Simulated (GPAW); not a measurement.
Entries from a set of simulations; values are calculated unless marked as measured.

**Core-hole calculation of the P K edge in zinc-blende (GaP)₁₋ₓ(InP)ₓ at x = 1**

Symmetry: F-43m, No. 216, cubic system. The conventional cell has a = 5.869 Å, b = 5.869 Å, c = 5.869 Å, α = 90.00°, β = 90.00°, γ = 90.00°. Nearest to In lie 4 P at 2.54 Å. Nearest to P lie 4 In at 2.54 Å. 16-atom zinc-blende cell, 8 of 8 Ga sites taken by In at random, lattice constants typed for the ends and interpolated (Vegard). Farther neighbours are not listed.

```yaml
method: X-ray absorption from dipole matrix elements to empty bands, plane-wave PAW LDA (and 1 further level or step)
program: GPAW 26.7.0
settings_of_one_run: absorber element P, edge K, core hole XCH, cutoff 400 eV, 3×3×3 k-mesh, smearing width 0.04 eV, charge keyword -1 e, hole distance 8.3 Å, k mesh spectrum 4×4×4, empty bands 206, core width tabulated 0.53 eV
cost: 3 runs, 3.6 min in all on 4 MPI ranks of INTEL XEON PLATINUM 8581C at 2.30GHz (Emerald Rapids), shared host (the runs of this entry)
absorber_and_edge: P K, atom 2 of the ground-state input (counted from 1)
surroundings: 4 In at 2.54 Å (tetrahedral)
highest_intensity_below_16_ev: 4.0 eV above the zero, height 2.18
photon_energy_of_the_zero_with_the_added_terms: 2131.1 eV (raw 2146.9 eV; LDA puts this hole about 8 eV below PBE, itself good to a few eV)
```

The P K edge of atom 2, with 4 In at 2.54 Å (tetrahedral), has its highest intensity of the first 16 eV at 4.0 eV above the zero, near 2135 eV in photon energy (LDA puts this hole about 8 eV below PBE, itself good to a few eV), 2.2 times the mean level of the first 20 eV (Gaussian full width 0.9 eV up to 4 eV, rising linearly to 3.5 eV at 25 eV). The mesh is coarse (0.23 Å⁻¹ between points), so small maxima may be mesh ripples.

**P K-edge XANES of zinc-blende (GaP)₁₋ₓ(InP)ₓ at x = 1**

Symmetry: F-43m, No. 216, cubic system. Conventional cell: a = 5.869 Å, b = 5.869 Å, c = 5.869 Å, α = 90.00°, β = 90.00°, γ = 90.00°. Nearest to In lie 4 P at 2.54 Å. P has 4 In at 2.54 Å nearest. 16-atom zinc-blende cell, 8 of 8 Ga sites taken by In at random, lattice constants typed for the ends and interpolated (Vegard). Farther neighbours are not listed.

```yaml
method: X-ray absorption from dipole matrix elements to empty bands, plane-wave PAW PBE (and 1 further level or step)
program: GPAW 26.7.0
settings_of_one_run: absorber element P, edge K, core hole XCH, cutoff 400 eV, 3×3×3 k-mesh, smearing width 0.04 eV, charge keyword -1 e, hole distance 8.3 Å, k mesh spectrum 4×4×4, empty bands 206, core width tabulated 0.53 eV
cost: 3 runs, 3.7 min in all on 4 MPI ranks of INTEL XEON PLATINUM 8581C at 2.30GHz (Emerald Rapids), shared host (the runs of this entry)
absorber_and_edge: P K, atom 2 of the ground-state input (counted from 1)
surroundings: 4 In at 2.54 Å (tetrahedral)
highest_intensity_below_16_ev: 3.9 eV above the zero, height 2.13
photon_energy_of_the_zero_with_the_added_terms: 2139.6 eV (raw 2155.6 eV; uncertain by a few eV)
```

The P K edge of atom 2, with 4 In at 2.54 Å (tetrahedral), has its highest intensity of the first 16 eV at 3.9 eV above the zero, near 2143 eV in photon energy (uncertain by a few eV), 2.1 times the mean level of the first 20 eV (Gaussian full width 0.9 eV up to 4 eV, rising linearly to 3.5 eV at 25 eV). The mesh is coarse (0.23 Å⁻¹ between points), so small maxima may be mesh ripples.

[Logs are printed without paths, hosts, clocks, repeated set-up lines and the standing remarks that a program may print on its own settings, such as how far it seeks lower states.]

[Hosts, paths, dates, database ids (printed as entryN), source tags and the programs' standing remarks are cut or masked in the printed files.]

[Lists of maxima count a maximum above −3 eV only where it reaches 4 % of the highest in the window and stands out from its surroundings by 2 % of it (1.5 % where it reaches 55 %); shoulders and weaker maxima are passed over, and of the rest the first, up to two pre-edge ones and the few strongest are named.]
